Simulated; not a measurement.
# Simulated STM of Pd(110)-(1x3) missing row, part 3 of 3

Aim: Tersoff-Hamann images and vacuum spectra of Pd(110)-(1x3) missing row.

Plane-wave DFT, PBEsol, built-in PAW (the session's first sound run).

So far, work function, upper face (eV): step 2 (relaxing the slab) 4.97; step 3 (band densities for the images) 4.99.

## (4) Another functional: hamiltonian.xc = "rpbe"

This step: plane-wave DFT, RPBE, built-in PAW; Tersoff-Hamann images, but for the change named below.

The geometry is kept and the functional is RPBE; other changes against the main runs: but for the change named below files.

input.yaml reads:

```yaml
crystal:
  lattice:
    - [11.67, 0.0, 0.0]
    - [0.0, 2.7506453788, 0.0]
    - [0.0, 0.0, 22.5012907576]
  atoms:
    - { symbol: Pd, position: [1.7e-09, 0.0, 0.377756107] }
    - { symbol: Pd, position: [0.3333333317, 0.0, 0.377756107] }
    - { symbol: Pd, position: [0.6666666667, 0.0, 0.377756107] }
    - { symbol: Pd, position: [0.1666666667, 0.5, 0.4388780535] }
    - { symbol: Pd, position: [0.5000000017, 0.5, 0.4388780535] }
    - { symbol: Pd, position: [0.8333333317, 0.5, 0.4388780535] }
    - { symbol: Pd, position: [0.0001292764, 0.0, 0.4972706933] }
    - { symbol: Pd, position: [0.3332040569, 0.0, 0.4972706933] }
    - { symbol: Pd, position: [0.6666666667, 0.0, 0.5011896944] }
    - { symbol: Pd, position: [0.1666666667, 0.5, 0.5622894356] }
    - { symbol: Pd, position: [0.504248834, 0.5, 0.5604573899] }
    - { symbol: Pd, position: [0.8290844993, 0.5, 0.5604573899] }
    - { symbol: Pd, position: [-0.0039132544, 0.0, 0.614373539] }
    - { symbol: Pd, position: [0.3372465878, 0.0, 0.614373539] }
kpoints:
  mp_grid: { grid: [6, 22, 1] }
hamiltonian:
  xc: rpbe
scf:
  occupations: { method: fermi_dirac, width: 0.05 }
  convergence: { dr2_threshold: 1.0e-09 }
  n_extra_bands: 28
efield:
  axis: 3
  dipole_correction: true
  ramp_position: 0.97
  ramp_width: 0.06
output:
  band_densities: [{ e_range: [-0.7, 0] }, { e_range: [0, 0.7] }]
  write_potential: true
  write_density: true
  volumetric_format: npy
```

The run is started by

```console
$ dft run input.yaml --threads 4 --pin off --max-ram 12288MiB --backend cpu --events-out ev --progress --plain --runs-dir out
```

Numbers of over 12 decimals in the logs are rounded to 6 here.

The log of the run:

```text
[...]
Crystal: 14 atoms, lattice volume = 722.292 Å³
Basis set: ecut = 420 eV, 14181 PW (Γ)
Bands: 154, of which v1, the nominal top of the filled ones, is band 126 counted from 1 (125 counted from 0)
Symmetry: 4 space group operations
[...]
k-points: 48 of 132
[...]
SCF iter   1: F=—  HF=-97722.453830 eV  |F-HF|=—  |Δ(HF+E_count)|=         —  Δρ=8.48e-3  dr2=1.66e0  ethr=1.77e-3  p=-0.036 e·Å  D=-9.14e-3 V/Å  ΔV_dip=0.21 eV  dr2_dipole=1.78e-1  V_vac-E_F(+/−)=4.70/4.49 eV  ⟨swp⟩=8.0  Hψ=32485  notcnv=0  defer=355
[...]
SCF iter  16: F=-97722.377309 eV  HF=-97722.377309 eV  |F-HF|=1.24e-9  |Δ(HF+E_count)|=   5.01e-9  Δρ=1.96e-7  dr2=5.25e-10  ethr=1.00e-12  p=-0.018 e·Å  D=-4.39e-3 V/Å  ΔV_dip=0.10 eV  dr2_dipole=2.83e-12  V_vac-E_F(+/−)=4.70/4.60 eV  ⟨swp⟩=17.5  Hψ=34590  notcnv=0
the search or the solves at the SCF's close seem to have found levels that the self-consistency loop had missed (the run counts 1). By its estimate they hold under 1e-12 electrons; where the run keeps them, the occupations were computed again with them
SCF 1 converged in 16 iterations: F = -97722.377309 eV  dr2 = 5.25e-10
[...]
SCF converged after 16 iterations
Free energy (F): -97722.377309 eV
[...]
Internal energy: -97722.103475 eV  (E = F + TS)
E sigma→0 (E₀):  -97722.240392 eV
Entropy (-TS):   -0.273834 eV (-19.560 meV/atom)
Fermi energy:    2.367020 eV
Dipole field:    D = -0.004385 V/Å  (p = -0.017505 e·Å, saw-weighted, corrected)
Work function:   Φ+ = 4.6957 eV   Φ− = 4.5970 eV
[...]
--- Band table (eV; the first three rows and the last of 48) ---
  k-point 0: bands = [... 122 lower, 2.0732, 2.0844, 2.1425, 2.2308, 2.2432, 2.3526, 2.3792, 2.3969, ... 24 higher]
  k-point 1: bands = [... 122 lower, 2.0404, 2.1172, 2.1227, 2.1948, 2.2288, 2.3345, 2.3556, 2.3960, ... 24 higher]
  k-point 2: bands = [... 122 lower, 1.9967, 2.0784, 2.1297, 2.2237, 2.2954, 2.3146, 2.3263, 2.4045, ... 24 higher]
  k-point 47: bands = [... 122 lower, 2.4957, 2.4977, 2.5249, 2.5328, 4.6932, 4.9111, 4.9539, 5.0774, ... 24 higher]
--- Band densities, each state counted as filled ---
  window                                       electrons  max residual (eV)  cut levels
  e_range: [-0.7, 0]                           25.439394             3.5e-6           0
  e_range: [0, 0.7]                             8.015152             2.9e-4           0
```

Wall time 5.3 min (4 threads of Arm Neoverse V1, shared host); peak memory 6 GiB.

Numbers from this step:

- energy at zero smearing: -97722.2404 eV
- work function, upper face: 4.696 eV
- work function, lower face: 4.597 eV
- dipole along the normal: -0.01750 e·Å
- decay constant at -0.7 V: 1.240 Å⁻¹
- decay constant at +0.7 V: 1.038 Å⁻¹
- step between the vacuum levels: 0.09869 eV

Tip height over the top atom over a1 and a2. Constant current at the density 1.124e-04 e/Å^3, sample bias -0.7 V.

Ten even steps from '0' (1.96 Å) to '9' (3.30 Å):
```
999877899999865310002457899
998777899999865310002357899
998777899999865310002357899
998766789999864310002357899
998766789998864310012357899
998766789998764310012357899
998766789998764310012357899
998766789998764310012357899
998766789998764310012356899
998766789998764310012356889
998766789998764310012356899
998766789998764310012357899
998766789998764310012357899
998766789998764310012357899
998766789998864310012357899
998766789999864310002357899
998777899999865310002357899
998777899999865310002357899
999877899999865310002457899
999877899999865310002457899
```
Columns: a1 from 0 to 0.975; rows upwards: a2 from 0 to 0.95.

The work function comes to 4.70 eV, -0.29 eV from the first level.

## (5) Another functional: hamiltonian.xc = "r2scan"

This step: plane-wave DFT, r2SCAN, built-in PAW; Tersoff-Hamann images, but for the change named below.

The geometry is kept and the functional is r2SCAN; other changes against the main runs: but for the change named below files and cutoff 420 → 500.

Edit input.yaml of step 4 so:

```diff
@@ -23,3 +23,3 @@
 hamiltonian:
-  xc: rpbe
+  xc: r2scan
 scf:
```

The log of the run:

```text
[...]
Crystal: 14 atoms, lattice volume = 722.292 Å³
Basis set: ecut = 500 eV, 18167 PW (Γ), exchange–correlation on 360×96×720 points (64 copies of the dense FFT grid, shifted against one another)
Bands: 154, of which v1, the nominal top of the filled ones, is band 126 counted from 1 (125 counted from 0)
Symmetry: 4 space group operations
[...]
k-points: 48 of 132
[...]
SCF iter   1: F=—  HF=-97792.982891 eV  |F-HF|=—  |Δ(HF+E_count)|=         —  Δρ=1.28e-2  dr2=1.84e0  dr2_τ=1.57e-1  ethr=1.77e-3  p=-0.036 e·Å  D=-9.14e-3 V/Å  ΔV_dip=0.21 eV  dr2_dipole=1.76e-1  V_vac-E_F(+/−)=5.09/4.89 eV  ⟨swp⟩=7.5  Hψ=32746  notcnv=0  defer=384
[...]
SCF iter  22: F=-97793.089984 eV  HF=-97793.089984 eV  |F-HF|=4.37e-10  |Δ(HF+E_count)|=  2.33e-10  Δρ=1.27e-7  dr2=4.95e-10  dr2_τ=8.38e-12  ethr=1.00e-12  p=-0.018 e·Å  D=-4.49e-3 V/Å  ΔV_dip=0.10 eV  dr2_dipole=4.03e-13  V_vac-E_F(+/−)=4.87/4.77 eV  ⟨swp⟩=4.9  Hψ=18015  notcnv=0
SCF 1 converged in 22 iterations: F = -97793.089984 eV  dr2 = 4.95e-10
[...]
SCF converged after 22 iterations
an eigenvalue changed by more than its tolerance at an iteration that met the thresholds in force, so the SCF went on 2 times, its first undamped step at iteration 18: the last check found none over its tolerance
Free energy (F): -97793.089984 eV
[...]
Internal energy: -97792.835443 eV  (E = F + TS)
E sigma→0 (E₀):  -97792.962713 eV
Entropy (-TS):   -0.254541 eV (-18.182 meV/atom)
Fermi energy:    2.143145 eV
Dipole field:    D = -0.004494 V/Å  (p = -0.017937 e·Å, saw-weighted, corrected)
Work function:   Φ+ = 4.8728 eV   Φ− = 4.7717 eV
[...]
--- Band table (eV; the first three rows and the last of 48) ---
  k-point 0: bands = [... 122 lower, 1.8102, 1.8381, 1.8703, 1.9763, 1.9994, 2.1066, 2.1445, 2.1629, ... 24 higher]
  k-point 1: bands = [... 122 lower, 1.7920, 1.8697, 1.8724, 1.9368, 1.9850, 2.0942, 2.1185, 2.1724, ... 24 higher]
  k-point 2: bands = [... 122 lower, 1.7409, 1.8164, 1.8901, 1.9766, 2.0619, 2.0897, 2.0904, 2.1879, ... 24 higher]
  k-point 47: bands = [... 122 lower, 2.2716, 2.2727, 2.3155, 2.3249, 4.7405, 4.8893, 5.0053, 5.0622, ... 24 higher]
--- Band densities, each state counted as filled ---
  window                                       electrons  max residual (eV)  cut levels
  e_range: [-0.7, 0]                           24.393939             2.8e-6           0
  e_range: [0, 0.7]                             7.712121             3.9e-4           0
```

Run time: 15 min. Hardware: 4 threads; peak memory 8.7 GiB.

Numbers from this step:

| Quantity | Value |
| --- | --- |
| energy at zero smearing | -97792.9627 eV |
| work function, upper face | 4.873 eV |
| work function, lower face | 4.772 eV |
| dipole along the normal | -0.01794 e·Å |
| decay constant at -0.7 V | 1.293 Å⁻¹ |
| decay constant at +0.7 V | 1.111 Å⁻¹ |
| step between the vacuum levels | 0.1011 eV |

Tip height over the top atom over a1 and a2. Constant current at the density 8.516e-05 e/Å^3, sample bias -0.7 V.

Values in Å, 12 rows by 16 columns, each cell a mean:
```
3.27 3.16 2.99 3.01 3.18 3.27 3.23 3.04 2.71 2.34 2.10 2.12 2.39 2.76 3.07 3.24
3.26 3.15 2.98 3.00 3.17 3.26 3.22 3.03 2.70 2.34 2.11 2.13 2.39 2.75 3.06 3.23
3.24 3.13 2.96 2.98 3.15 3.24 3.20 3.02 2.69 2.35 2.12 2.14 2.39 2.74 3.04 3.21
3.22 3.11 2.94 2.96 3.13 3.22 3.18 3.00 2.68 2.35 2.13 2.16 2.40 2.72 3.02 3.19
3.20 3.09 2.92 2.94 3.11 3.20 3.16 2.98 2.67 2.36 2.14 2.17 2.40 2.71 3.00 3.18
3.19 3.08 2.91 2.93 3.10 3.20 3.15 2.97 2.66 2.36 2.15 2.17 2.40 2.71 2.99 3.17
3.20 3.08 2.91 2.93 3.10 3.20 3.16 2.97 2.66 2.36 2.15 2.17 2.40 2.71 3.00 3.17
3.21 3.10 2.93 2.95 3.12 3.21 3.17 2.99 2.67 2.35 2.14 2.16 2.40 2.72 3.01 3.18
3.23 3.12 2.95 2.97 3.14 3.23 3.19 3.01 2.68 2.35 2.13 2.15 2.40 2.73 3.03 3.20
3.25 3.14 2.97 2.99 3.16 3.25 3.21 3.02 2.70 2.35 2.11 2.14 2.39 2.74 3.05 3.22
3.27 3.15 2.98 3.00 3.17 3.27 3.22 3.04 2.71 2.34 2.10 2.12 2.39 2.76 3.06 3.24
3.27 3.16 2.99 3.01 3.18 3.27 3.23 3.05 2.71 2.34 2.09 2.12 2.39 2.76 3.07 3.24
```
Columns: a1 from 0 to 0.967; rows upwards: a2 from 0 to 0.958.

The work function comes to 4.87 eV, -0.11 eV from the first level.

## (6) A changed input

This step: plane-wave DFT, PBEsol, built-in PAW; Tersoff-Hamann images.

A run with a changed input: it repeats the earlier run that gave the images with kpoints.mp_grid.grid from [6, 22, 1] to [2, 6, 1]; its output block differs too.

Edit input.yaml of step 5 so:

```diff
@@ -21,5 +21,5 @@
 kpoints:
-  mp_grid: { grid: [6, 22, 1] }
+  mp_grid: { grid: [2, 6, 1] }
 hamiltonian:
-  xc: r2scan
+  xc: pbesol
 scf:
```

The log of the run:

```text
[...]
Crystal: 14 atoms, lattice volume = 722.292 Å³
Basis set: ecut = 420 eV, 14181 PW (Γ)
Bands: 154, of which v1, the nominal top of the filled ones, is band 126 counted from 1 (125 counted from 0)
Symmetry: 4 space group operations
[...]
k-points: 8 of 12
[...]
SCF iter   1: F=—  HF=-96685.251197 eV  |F-HF|=—  |Δ(HF+E_count)|=         —  Δρ=1.07e-2  dr2=2.02e0  ethr=1.77e-3  p=-0.036 e·Å  D=-9.14e-3 V/Å  ΔV_dip=0.21 eV  dr2_dipole=1.60e-1  V_vac-E_F(+/−)=4.76/4.56 eV  ⟨swp⟩=8.5  Hψ=5632  notcnv=0  defer=63
[...]
SCF iter  16: F=-96685.090937 eV  HF=-96685.090937 eV  |F-HF|=2.04e-10  |Δ(HF+E_count)|=   4.89e-9  Δρ=1.43e-7  dr2=3.52e-10  ethr=1.00e-12  p=-0.021 e·Å  D=-5.33e-3 V/Å  ΔV_dip=0.12 eV  dr2_dipole=1.68e-12  V_vac-E_F(+/−)=4.98/4.86 eV  ⟨swp⟩=19.1  Hψ=5021  notcnv=0
SCF 1 converged in 16 iterations: F = -96685.090937 eV  dr2 = 3.52e-10
[...]
SCF converged after 16 iterations
Free energy (F): -96685.090937 eV
[...]
Internal energy: -96684.856529 eV  (E = F + TS)
E sigma→0 (E₀):  -96684.973733 eV
Entropy (-TS):   -0.234407 eV (-16.743 meV/atom)
Fermi energy:    2.089780 eV
Dipole field:    D = -0.005334 V/Å  (p = -0.021291 e·Å, saw-weighted, corrected)
Work function:   Φ+ = 4.9789 eV   Φ− = 4.8588 eV
[...]
--- Band table (eV; the first three rows and the last of 8) ---
  k-point 0: bands = [... 122 lower, 1.7924, 1.8240, 1.8786, 1.9625, 1.9755, 2.0832, 2.1052, 2.1238, ... 24 higher]
  k-point 1: bands = [... 122 lower, 1.6828, 1.7672, 1.8133, 1.8700, 1.9228, 1.9648, 2.0181, 2.2724, ... 24 higher]
  k-point 2: bands = [... 122 lower, 1.8966, 1.9376, 1.9526, 1.9950, 2.0576, 2.2113, 2.2118, 2.2902, ... 24 higher]
  k-point 7: bands = [... 122 lower, 2.2302, 2.2318, 2.2469, 2.2553, 4.3185, 4.5795, 4.5826, 4.7362, ... 24 higher]
--- Band densities, each state counted as filled ---
  window                                       electrons  max residual (eV)  cut levels
  e_range: [-0.7, 0]                           25.333333             3.0e-6           0
  e_range: [0, 0.7]                             8.666667             1.9e-4           0
```

Run time: 42 s. Hardware: 4 threads; peak memory 2.5 GiB; 2.7 min of CPU time.

| quantity | this run | earlier run | difference |
| --- | --- | --- | --- |
| work function, upper face (eV) | 4.979 | 4.987 | -0.0078 |
| work function, lower face (eV) | 4.859 | 4.885 | -0.026 |
| dipole along the normal (e·Å) | -0.02129 | -0.01808 | -0.0032 |
| decay constant at -0.7 V (Å⁻¹) | 1.280 | 1.280 | -2.6e-4 |
| corrugation at -0.7 V, setpoint from 3 Å (Å) | 1.376 | 1.353 | 0.023 |
| decay constant at +0.7 V (Å⁻¹) | 1.093 | 1.090 | 0.0036 |

What moves beyond 0.01 in its unit (for the dipole 0.5 % and 5e-5 e·Å, for corrugations under 0.1 Å a tenth of their size): dipole along the normal (-0.00321 e·Å), work function, lower face (-0.0259 eV) and corrugation at -0.7 V, setpoint from 3 Å (+0.0227 Å).

The change shows in the results, which are not taken further.

## (7) The same run with other settings

An input spoilt on purpose, to show how the run answers: it repeats the earlier run that gave the images with efield.amplitude to 3.0, and scf.max_iter set to 75; its output block differs too.

Edit input.yaml of step 6 so:

```diff
@@ -21,3 +21,3 @@
 kpoints:
-  mp_grid: { grid: [2, 6, 1] }
+  mp_grid: { grid: [6, 22, 1] }
 hamiltonian:
@@ -28,2 +28,3 @@
   n_extra_bands: 28
+  max_iter: 75
 efield:
@@ -33,2 +34,3 @@
   ramp_width: 0.06
+  amplitude: 3.0
 output:
```

The log of the run:

```text
[...]
Crystal: 14 atoms, lattice volume = 722.292 Å³
Basis set: ecut = 420 eV, 14181 PW (Γ)
Bands: 154, of which v1, the nominal top of the filled ones, is band 126 counted from 1 (125 counted from 0)
Symmetry: 4 space group operations
[...]
k-points: 48 of 132
[...]
SCF iter   1: F=—  HF=-96706.511455 eV  |F-HF|=—  |Δ(HF+E_count)|=         —  Δρ=9.11e-2  dr2=1.28e2  ethr=3.10e-3  p=4.913 e·Å  D=1.23e0 V/Å  ΔV_dip=-27.70 eV  dr2_dipole=2.29e1  V_vac-E_F(+/−)=22.74/0.79 eV  ⟨swp⟩=13.3  Hψ=47625  notcnv=0  defer=425
[...]
SCF iter  18: F=-96691.330144 eV  HF=-96691.330144 eV  |F-HF|=2.91e-11  |Δ(HF+E_count)|=   1.03e-9  Δρ=2.16e-7  dr2=6.87e-10  ethr=1.00e-12  p=4.305 e·Å  D=1.08e0 V/Å  ΔV_dip=-24.27 eV  dr2_dipole=9.27e-13  V_vac-E_F(+/−)=24.44/-0.20 eV  ⟨swp⟩=21.6  Hψ=39890  notcnv=0
WARN: efield: at this solve's end the planar-averaged density reaches 1.43e-3 e/Å³ inside the ramp window [0.9256, 0.2186] (bound 1e-5 e/Å³); the window's nearer edge stands 3.58 Å from this solve's nearest atom along the axis. Its free energy, forces, stress, dipole, levels and responses can be off, and this figure does not tell by how much. The cell may have no vacuum along `efield.axis`. A short vacuum, a low `basis.ecutwfc` or `basis.ecutrho_ratio` and negative occupations (`scf.occupations.method`) can put density there. See the manual's quickstart, § The vacuum guard
SCF 1 converged in 18 iterations: F = -96691.330144 eV  dr2 = 6.87e-10
[...]
SCF converged after 18 iterations
Free energy (F): -96691.330144 eV
[...]
Internal energy: -96691.054209 eV  (E = F + TS)
E sigma→0 (E₀):  -96691.192177 eV
Entropy (-TS):   -0.275935 eV (-19.710 meV/atom)
Fermi energy:    0.882016 eV
Dipole field:    D = 1.078534 V/Å  (p = 4.305119 e·Å, saw-weighted, corrected)
Work function:   not extracted (applied field tilts the vacuum); planar V_es + V_field profile in the machine report
[...]
Vacuum region:   at the solve's end the planar-averaged density reaches 1.43e-3 e/Å³ inside the ramp window [0.9256, 0.2186] (bound 1e-5 e/Å³)
[...]
--- Band table (eV; the first three rows and the last of 48) ---
  k-point 0: bands = [... 122 lower, 0.5889, 0.6156, 0.6675, 0.7548, 0.7639, 0.8707, 0.8966, 0.9148, ... 24 higher]
  k-point 1: bands = [... 122 lower, 0.5456, 0.6008, 0.6595, 0.7229, 0.7468, 0.8566, 0.8692, 0.9155, ... 24 higher]
  k-point 2: bands = [... 122 lower, 0.5037, 0.5766, 0.6496, 0.7012, 0.7960, 0.8465, 0.8485, 0.9198, ... 24 higher]
  k-point 47: bands = [... 122 lower, 1.0151, 1.0175, 1.0544, 1.0620, 3.1460, 3.3582, 3.3925, 3.4975, ... 24 higher]
--- Band densities, each state counted as filled ---
  window                                       electrons  max residual (eV)  cut levels
  e_range: [-0.7, 0]                           25.227273             4.4e-6           0
  e_range: [0, 0.7]                             8.469697             3.1e-4           0
```

It took 6.8 min on 4 threads; peak memory 6 GiB; 27 min of CPU time.

| quantity | this run | earlier run | difference |
| --- | --- | --- | --- |
| dipole along the normal (e·Å) | 4.305 | -0.01808 | 4.3 |
| decay constant at -0.7 V (Å⁻¹) | 2.132 | 1.280 | 0.85 |
| corrugation at -0.7 V, setpoint from 3 Å (Å) | 1.161 | 1.353 | -0.19 |
| decay constant at +0.7 V (Å⁻¹) | 2.016 | 1.090 | 0.93 |

The applied field differs between the two, so the dipoles differ in any case.

Besides the dipole, what moves beyond 0.01 in its unit (for the dipole 0.5 % and 5e-5 e·Å, for corrugations under 0.1 Å a tenth of their size): decay constant at +0.7 V (+0.926 Å⁻¹), decay constant at -0.7 V (+0.851 Å⁻¹) and corrugation at -0.7 V, setpoint from 3 Å (-0.192 Å).

In so strong a field the program warns of density in the ramp of the sawtooth; these numbers are not the system's.

## (8) Summary of results

| Property | Result |
| --- | --- |
| work function | 4.99 eV |
| filled states, sample bias -0.2 V, setpoint the mean density at 3 Å | corrugation 1.6 Å, highest over Pd |
| filled states, sample bias -0.2 V, setpoint the mean density at 5 Å | corrugation 1.2 Å, highest over Pd |
| filled states, sample bias -0.7 V, setpoint the mean density at 3 Å | corrugation 1.4 Å, highest over Pd |
| filled states, sample bias -0.7 V, setpoint the mean density at 5 Å | corrugation 0.87 Å, highest over Pd |
| filled states, sample bias -1.5 V, setpoint the mean density at 3 Å | corrugation 1.4 Å, highest over Pd |
| filled states, sample bias -1.5 V, setpoint the mean density at 5 Å | corrugation 0.92 Å, highest over Pd |
| empty states, sample bias +0.2 V, setpoint the mean density at 3 Å | corrugation 1.7 Å, highest over Pd |
| empty states, sample bias +0.2 V, setpoint the mean density at 5 Å | corrugation 1.3 Å, highest over Pd |
| empty states, sample bias +0.7 V, setpoint the mean density at 5 Å | corrugation 1.4 Å, highest 0.9 Å off the nearest upper atom (Pd) |
| empty states, sample bias +1.5 V, setpoint the mean density at 3 Å | corrugation 1.6 Å, highest over Pd |
| empty states, sample bias +1.5 V, setpoint the mean density at 5 Å | corrugation 0.95 Å, highest over Pd |

What this shows: The bright spots lie over Pd in the filled states and over Pd or, by bias and height, over a point to the side of Pd in the empty states, with corrugations from 0.87 to 1.7 Å. Between 3 and 5 Å the density falls as exp(−2κz) with κ from 1.08 to 1.33 Å⁻¹, so the current drops by a factor of 8.6 to 14 per ångström. The Tersoff-Hamann model takes an s-wave tip and leaves out forces between tip and sample. The in-plane cell was held at the value typed in, not relaxed. Spin-orbit coupling is left out, which matters for the bands of elements this heavy.

[Logs are printed without paths, hosts, clocks, repeated set-up lines and the standing remarks that a program may print on its own settings, such as how far it seeks lower states.]

[Hosts, paths, dates, database ids (printed as entryN), source tags and the programs' standing remarks are cut or masked in the printed files.]
